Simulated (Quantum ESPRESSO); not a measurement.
# Al(100) under a row of overlayers, part 3 of 8

Wanted: work-function changes of Al(100) along a row of adsorbates.

Quantum ESPRESSO 7.5; plane-wave DFT, PBE, GBRV ultrasoft pseudopotentials.

So far. Step 3 (Ground state, clean face): Inside the slab this potential holds the local part of the pseudopotentials, which can be repulsive at the nuclei; only its value in the vacuum has a meaning of its own. Step 4 (Projections on atomic orbitals, clean face): The atomic orbitals miss 1.5 % of the occupied states; for empty states the projections can miss much more.

## 5. Relaxation with pw.x, O overlayer

System of this step: Al(100), 5 layers, one monolayer of O on hollow sites. The cell holds 6 atoms: 5 Al and 1 O. Its edges and angles: a = 2.864 Å, b = 2.864 Å, c = 27.100 Å, α = 90.0°, β = 90.0°, γ = 90.0°. It derives from Al. Vacuum lies along c.

Input file O.relax.in:

```
&control
  prefix = 'O.relax'
  outdir = './out'
  pseudo_dir = './pseudo'
  nstep = 40
  forc_conv_thr = 0.001
  calculation = 'relax'
/
&system
  ibrav = 0
  nat = 6
  ntyp = 2
  ecutwfc = 40
  ecutrho = 200
  occupations = 'smearing'
  smearing = 'mv'
  degauss = 0.02
/
&electrons
  conv_thr = 1e-07
  mixing_beta = 0.4
  electron_maxstep = 120
  mixing_mode = 'local-TF'
/
&ions
/
ATOMIC_SPECIES
  Al  26.9815  al_pbe_v1.uspp.F.UPF
  O   15.9990  o_pbe_v1.2.uspp.F.UPF
CELL_PARAMETERS angstrom
  2.86378246380552 0.00000000000000 0.00000000000000
  0.00000000000000 2.86378246380552 0.00000000000000
  0.00000000000000 0.00000000000000 27.10000000000000
ATOMIC_POSITIONS crystal
  Al  0.000000000000 0.000000000000 0.306273062731 0 0 0
  Al  0.500000000000 0.500000000000 0.380996309963 0 0 0
  Al  0.000000000000 0.000000000000 0.455719557196 0 0 0
  Al  0.500000000000 0.500000000000 0.530442804428
  Al  0.000000000000 0.000000000000 0.605166051661
  O   0.500000000000 0.500000000000 0.631258552811
K_POINTS automatic
  8 8 1 0 0 0
```

Started as:

```console
$ OMP_NUM_THREADS=1 mpirun -n 4 pw.x -nk 4 -in O.relax.in > O.relax.out
```

Log:

```text
[banner, memory and clock lines left out]
Program PWSCF v.7.5 starts
[...]
Message from routine setup:
[...]
number of electrons       =        21.00
     number of Kohn-Sham states=           15
     kinetic-energy cutoff     =      40.0000  Ry
     charge density cutoff     =     200.0000  Ry
[...]
number of k points=    15  Marzari-Vanderbilt smearing, width (Ry)=  0.0200
[...]
Dense  grid:    71623 G-vectors     FFT dimensions: (  25,  25, 240)
[...]
negative rho (up, down):  2.390E-04 0.000E+00
     Starting wfcs are   24 randomized atomic wfcs
[...]
negative rho (up, down):  1.046E-06 0.000E+00
[...]
estimated scf accuracy    <       0.76070612 Ry
[...]
negative rho (up, down):  5.286E-08 0.000E+00
[...]
estimated scf accuracy    <       0.22539556 Ry
[...]
estimated scf accuracy    <       0.05944004 Ry
[...]
negative rho (up, down):  5.049E-05 0.000E+00
[...]
estimated scf accuracy    <       0.01931393 Ry
[...]
negative rho (up, down):  3.696E-05 0.000E+00
[...]
estimated scf accuracy    <       0.00864402 Ry
[...]
negative rho (up, down):  1.528E-05 0.000E+00
[...]
estimated scf accuracy    <       0.00776107 Ry
[...]
negative rho (up, down):  1.887E-05 0.000E+00
[...]
estimated scf accuracy    <       0.00235973 Ry
[...]
negative rho (up, down):  1.758E-03 0.000E+00
[...]
estimated scf accuracy    <       0.00195245 Ry
[...]
negative rho (up, down):  4.770E-03 0.000E+00
[...]
estimated scf accuracy    <       0.00090621 Ry
[...]
negative rho (up, down):  2.904E-03 0.000E+00
[...]
estimated scf accuracy    <       0.00096604 Ry
[...]
negative rho (up, down):  4.701E-03 0.000E+00
[...]
estimated scf accuracy    <       0.00041278 Ry
[...]
negative rho (up, down):  3.094E-03 0.000E+00
[...]
estimated scf accuracy    <       0.00017077 Ry
[...]
negative rho (up, down):  1.718E-03 0.000E+00
[...]
estimated scf accuracy    <       0.00005362 Ry
[...]
negative rho (up, down):  3.046E-04 0.000E+00
[...]
estimated scf accuracy    <       0.00003741 Ry
[...]
negative rho (up, down):  3.587E-04 0.000E+00
[...]
estimated scf accuracy    <       0.00000100 Ry
[...]
negative rho (up, down):  3.560E-04 0.000E+00
[...]
estimated scf accuracy    <       0.00000237 Ry
[...]
negative rho (up, down):  3.305E-04 0.000E+00
[...]
estimated scf accuracy    <       0.00000029 Ry
[...]
negative rho (up, down):  3.280E-04 0.000E+00
[...]
estimated scf accuracy    <       0.00000072 Ry
[...]
negative rho (up, down):  3.227E-04 0.000E+00
[...]
the Fermi energy is     0.5677 ev
!    total energy              =     -65.87084916 Ry
     estimated scf accuracy    <       0.00000004 Ry
     smearing contrib. (-TS)   =      -0.00079108 Ry
     internal energy E=F+TS    =     -65.87005808 Ry
[...]
one-electron contribution =    -567.68937821 Ry
     hartree contribution      =     289.78427909 Ry
     xc contribution           =     -28.59716059 Ry
     ewald contribution        =     240.63220162 Ry
     convergence has been achieved in  19 iterations
     negative rho (up, down):  3.227E-04 0.000E+00
[...]
Total force =     0.065167     Total SCF correction =     0.000069
[...]
negative rho (up, down):  3.069E-04 0.000E+00
[...]
negative rho (up, down):  2.621E-04 0.000E+00
[...]
estimated scf accuracy    <       0.00399382 Ry
[...]
negative rho (up, down):  2.100E-04 0.000E+00
[...]
estimated scf accuracy    <       0.00250863 Ry
[...]
negative rho (up, down):  1.466E-04 0.000E+00
[...]
estimated scf accuracy    <       0.00030198 Ry
[...]
negative rho (up, down):  1.265E-04 0.000E+00
[...]
estimated scf accuracy    <       0.00003691 Ry
[...]
negative rho (up, down):  1.084E-04 0.000E+00
[...]
estimated scf accuracy    <       0.00001303 Ry
[...]
negative rho (up, down):  1.108E-04 0.000E+00
[...]
estimated scf accuracy    <       0.00000493 Ry
[...]
negative rho (up, down):  1.480E-04 0.000E+00
[...]
estimated scf accuracy    <       0.00000255 Ry
[...]
negative rho (up, down):  2.257E-04 0.000E+00
[...]
estimated scf accuracy    <       0.00000195 Ry
[...]
negative rho (up, down):  2.725E-04 0.000E+00
[...]
estimated scf accuracy    <       0.00000033 Ry
[...]
negative rho (up, down):  3.234E-04 0.000E+00
[...]
estimated scf accuracy    <       0.00000016 Ry
[...]
negative rho (up, down):  3.223E-04 0.000E+00
[...]
the Fermi energy is     0.6930 ev
!    total energy              =     -65.87433353 Ry
     estimated scf accuracy    <       0.00000003 Ry
     smearing contrib. (-TS)   =      -0.00081850 Ry
     internal energy E=F+TS    =     -65.87351502 Ry
[...]
one-electron contribution =    -568.50705267 Ry
     hartree contribution      =     290.21739382 Ry
     xc contribution           =     -28.60556330 Ry
     ewald contribution        =     241.02170713 Ry
     convergence has been achieved in  11 iterations
     negative rho (up, down):  3.223E-04 0.000E+00
[...]
Total force =     0.042247     Total SCF correction =     0.000041
[...]
negative rho (up, down):  3.136E-04 0.000E+00
[...]
negative rho (up, down):  2.622E-04 0.000E+00
[...]
estimated scf accuracy    <       0.00369624 Ry
[...]
negative rho (up, down):  2.097E-04 0.000E+00
[...]
estimated scf accuracy    <       0.00229271 Ry
[...]
negative rho (up, down):  1.531E-04 0.000E+00
[...]
estimated scf accuracy    <       0.00024292 Ry
[...]
negative rho (up, down):  1.281E-04 0.000E+00
[...]
estimated scf accuracy    <       0.00003342 Ry
[...]
negative rho (up, down):  1.109E-04 0.000E+00
[...]
estimated scf accuracy    <       0.00001039 Ry
[...]
negative rho (up, down):  1.205E-04 0.000E+00
[...]
estimated scf accuracy    <       0.00000354 Ry
[...]
negative rho (up, down):  1.701E-04 0.000E+00
[...]
estimated scf accuracy    <       0.00000236 Ry
[...]
negative rho (up, down):  2.459E-04 0.000E+00
[...]
estimated scf accuracy    <       0.00000104 Ry
[...]
negative rho (up, down):  2.788E-04 0.000E+00
[...]
estimated scf accuracy    <       0.00000026 Ry
[...]
negative rho (up, down):  3.167E-04 0.000E+00
[...]
estimated scf accuracy    <       0.00000011 Ry
[...]
negative rho (up, down):  3.178E-04 0.000E+00
[...]
the Fermi energy is     0.8109 ev
[...]
hartree contribution      =     288.07683515 Ry
     xc contribution           =     -28.60370230 Ry
     ewald contribution        =     238.79804309 Ry
     convergence has been achieved in  12 iterations
     negative rho (up, down):  3.012E-04 0.000E+00
[...]
Total force =     0.008137     Total SCF correction =     0.000014
[...]
negative rho (up, down):  2.867E-04 0.000E+00
[...]
negative rho (up, down):  2.932E-04 0.000E+00
[...]
estimated scf accuracy    <       0.00035618 Ry
[...]
negative rho (up, down):  4.166E-04 0.000E+00
[...]
estimated scf accuracy    <       0.00023034 Ry
[...]
negative rho (up, down):  3.805E-04 0.000E+00
[...]
estimated scf accuracy    <       0.00005691 Ry
[...]
negative rho (up, down):  4.151E-04 0.000E+00
[...]
estimated scf accuracy    <       0.00002178 Ry
[...]
negative rho (up, down):  4.078E-04 0.000E+00
[...]
estimated scf accuracy    <       0.00000375 Ry
[...]
negative rho (up, down):  3.863E-04 0.000E+00
[...]
estimated scf accuracy    <       0.00000068 Ry
[...]
negative rho (up, down):  3.596E-04 0.000E+00
[...]
estimated scf accuracy    <       0.00000025 Ry
[...]
negative rho (up, down):  3.242E-04 0.000E+00
[...]
estimated scf accuracy    <       0.00000007 Ry
[...]
negative rho (up, down):  3.170E-04 0.000E+00
[...]
estimated scf accuracy    <       0.00000006 Ry
[...]
negative rho (up, down):  3.010E-04 0.000E+00
[...]
estimated scf accuracy    <       0.00000001 Ry
[...]
negative rho (up, down):  2.977E-04 0.000E+00
[...]
the Fermi energy is     0.8812 ev
!    total energy              =     -65.87841978 Ry
     estimated scf accuracy    <          2.7E-09 Ry
     smearing contrib. (-TS)   =      -0.00050352 Ry
     internal energy E=F+TS    =     -65.87791627 Ry
[...]
one-electron contribution =    -561.11170525 Ry
     hartree contribution      =     286.55431496 Ry
     xc contribution           =     -28.59529969 Ry
     ewald contribution        =     237.27477372 Ry
     convergence has been achieved in  11 iterations
     negative rho (up, down):  2.977E-04 0.000E+00
[...]
Total force =     0.008939     Total SCF correction =     0.000098
[...]
negative rho (up, down):  2.899E-04 0.000E+00
[...]
negative rho (up, down):  2.938E-04 0.000E+00
[...]
estimated scf accuracy    <       0.00012004 Ry
[...]
negative rho (up, down):  3.241E-04 0.000E+00
[...]
estimated scf accuracy    <       0.00007879 Ry
[...]
negative rho (up, down):  3.242E-04 0.000E+00
[...]
estimated scf accuracy    <       0.00002551 Ry
[...]
negative rho (up, down):  3.411E-04 0.000E+00
[...]
estimated scf accuracy    <       0.00001005 Ry
[...]
negative rho (up, down):  3.450E-04 0.000E+00
[...]
estimated scf accuracy    <       0.00000165 Ry
[...]
negative rho (up, down):  3.394E-04 0.000E+00
[...]
estimated scf accuracy    <       0.00000017 Ry
[...]
negative rho (up, down):  3.227E-04 0.000E+00
[...]
estimated scf accuracy    <       0.00000006 Ry
[...]
negative rho (up, down):  3.131E-04 0.000E+00
[...]
estimated scf accuracy    <       0.00000002 Ry
[...]
negative rho (up, down):  3.032E-04 0.000E+00
[...]
estimated scf accuracy    <          9.6E-09 Ry
[...]
negative rho (up, down):  2.991E-04 0.000E+00
[...]
estimated scf accuracy    <          9.9E-09 Ry
[...]
negative rho (up, down):  2.969E-04 0.000E+00
[...]
the Fermi energy is     0.8660 ev
!    total energy              =     -65.87854591 Ry
     estimated scf accuracy    <          5.0E-10 Ry
     smearing contrib. (-TS)   =      -0.00041837 Ry
     internal energy E=F+TS    =     -65.87812754 Ry
[...]
one-electron contribution =    -559.22851983 Ry
     hartree contribution      =     285.61107815 Ry
     xc contribution           =     -28.58994709 Ry
     ewald contribution        =     236.32926123 Ry
     convergence has been achieved in  11 iterations
     negative rho (up, down):  2.969E-04 0.000E+00
[...]
Total force =     0.009835     Total SCF correction =     0.000008
[...]
negative rho (up, down):  2.891E-04 0.000E+00
[...]
negative rho (up, down):  2.887E-04 0.000E+00
[...]
estimated scf accuracy    <       0.00016042 Ry
[...]
negative rho (up, down):  3.048E-04 0.000E+00
[...]
estimated scf accuracy    <       0.00009129 Ry
[...]
negative rho (up, down):  3.134E-04 0.000E+00
[...]
estimated scf accuracy    <       0.00002988 Ry
[...]
negative rho (up, down):  3.280E-04 0.000E+00
[...]
estimated scf accuracy    <       0.00000932 Ry
[...]
negative rho (up, down):  3.420E-04 0.000E+00
[...]
estimated scf accuracy    <       0.00000200 Ry
[...]
negative rho (up, down):  3.346E-04 0.000E+00
[...]
estimated scf accuracy    <       0.00000018 Ry
[...]
negative rho (up, down):  3.228E-04 0.000E+00
[...]
estimated scf accuracy    <       0.00000009 Ry
[...]
negative rho (up, down):  3.148E-04 0.000E+00
[...]
estimated scf accuracy    <       0.00000003 Ry
[...]
negative rho (up, down):  3.048E-04 0.000E+00
[...]
estimated scf accuracy    <       0.00000001 Ry
[...]
negative rho (up, down):  2.977E-04 0.000E+00
[...]
estimated scf accuracy    <          7.5E-09 Ry
[...]
negative rho (up, down):  2.962E-04 0.000E+00
[...]
the Fermi energy is     0.8531 ev
!    total energy              =     -65.87872088 Ry
     estimated scf accuracy    <          5.9E-10 Ry
     smearing contrib. (-TS)   =      -0.00030881 Ry
     internal energy E=F+TS    =     -65.87841207 Ry
[...]
one-electron contribution =    -557.15802770 Ry
     hartree contribution      =     284.57489911 Ry
     xc contribution           =     -28.58401330 Ry
     ewald contribution        =     235.28872981 Ry
     convergence has been achieved in  11 iterations
     negative rho (up, down):  2.962E-04 0.000E+00
[...]
Total force =     0.010334     Total SCF correction =     0.000020
[...]
negative rho (up, down):  2.874E-04 0.000E+00
[...]
negative rho (up, down):  2.827E-04 0.000E+00
[...]
estimated scf accuracy    <       0.00049329 Ry
[...]
negative rho (up, down):  3.045E-04 0.000E+00
[...]
estimated scf accuracy    <       0.00020613 Ry
[...]
negative rho (up, down):  3.122E-04 0.000E+00
[...]
estimated scf accuracy    <       0.00004559 Ry
[...]
negative rho (up, down):  3.119E-04 0.000E+00
[...]
estimated scf accuracy    <       0.00000629 Ry
[...]
negative rho (up, down):  3.243E-04 0.000E+00
[...]
estimated scf accuracy    <       0.00000347 Ry
[...]
negative rho (up, down):  3.278E-04 0.000E+00
[...]
estimated scf accuracy    <       0.00000061 Ry
[...]
negative rho (up, down):  3.207E-04 0.000E+00
[...]
estimated scf accuracy    <       0.00000014 Ry
[...]
negative rho (up, down):  3.169E-04 0.000E+00
[...]
estimated scf accuracy    <       0.00000002 Ry
[...]
negative rho (up, down):  3.094E-04 0.000E+00
[...]
estimated scf accuracy    <       0.00000002 Ry
[...]
negative rho (up, down):  2.992E-04 0.000E+00
[...]
estimated scf accuracy    <          4.2E-09 Ry
[...]
negative rho (up, down):  2.954E-04 0.000E+00
[...]
the Fermi energy is     0.8406 ev
!    total energy              =     -65.87901414 Ry
     estimated scf accuracy    <          6.3E-10 Ry
     smearing contrib. (-TS)   =      -0.00012561 Ry
     internal energy E=F+TS    =     -65.87888853 Ry
[...]
one-electron contribution =    -554.04021455 Ry
     hartree contribution      =     283.01661932 Ry
     xc contribution           =     -28.57515288 Ry
     ewald contribution        =     233.71985959 Ry
     convergence has been achieved in  11 iterations
     negative rho (up, down):  2.954E-04 0.000E+00
[...]
Total force =     0.010047     Total SCF correction =     0.000012
[...]
```

Elapsed: 3.2 min, on 4 MPI ranks of Arm Neoverse V1, shared host; peak memory 0.49 GiB; 13 min of CPU time.

Relaxation path:

```
step  energy less that of the first step (eV)  largest force (eV/Å)
   1                                   0.0000                1.3982
   2                                  -0.0474                0.9430
   3                                  -0.0768                0.5053
   4                                  -0.0881                0.2417
   5                                  -0.0901                0.2674
   6                                  -0.0927                0.2630
   7                                  -0.0962                0.2287
   8                                  -0.0999                0.1610
   9                                  -0.1030                0.2195
  10                                  -0.1047                0.2444
  11                                  -0.1071                0.2451
  12                                  -0.1111                0.2116
  13                                  -0.1160                0.1314
  14                                  -0.1174                0.0788
  15                                  -0.1179                0.0158
```

The atoms that moved most (Å):

```
atom     dx     dy     dz  length
 Al5  0.000  0.000  0.281   0.281
  O6  0.000  0.000  0.156   0.156
 Al4  0.000  0.000  0.034   0.034
```

Final coordinates:

```xyz
6
Lattice="2.8638 0.0000 0.0000 0.0000 2.8638 0.0000 0.0000 0.0000 27.1000" Properties=species:S:1:pos:R:3
Al    0.0000    0.0000    8.3000
Al    1.4319    1.4319   10.3250
Al    0.0000    0.0000   12.3500
Al    1.4319    1.4319   14.4087
Al    0.0000    0.0000   16.6809
O     1.4319    1.4319   17.2634
```

The relaxation lowers the energy by 20 meV an atom. On the free atoms the largest force ends at 0.016 eV/Å.

Read from the output:

```
free energy  : -896.3365 eV
Fermi energy : 0.8672 eV
```

(Part 3 of 8 ends here.)

[Logs are printed without paths, hosts, clocks, repeated set-up lines and the standing remarks that a program may print on its own settings, such as how far it seeks lower states.]

[Hosts, paths, dates, database ids (printed as entryN), source tags and the programs' standing remarks are cut or masked in the printed files.]

[Maps of the electrostatic potential energy from the unnamed code leave out the sawtooth potential of an applied field or a dipole correction, so their vacuum need not be flat; planar profiles and work functions include it.]
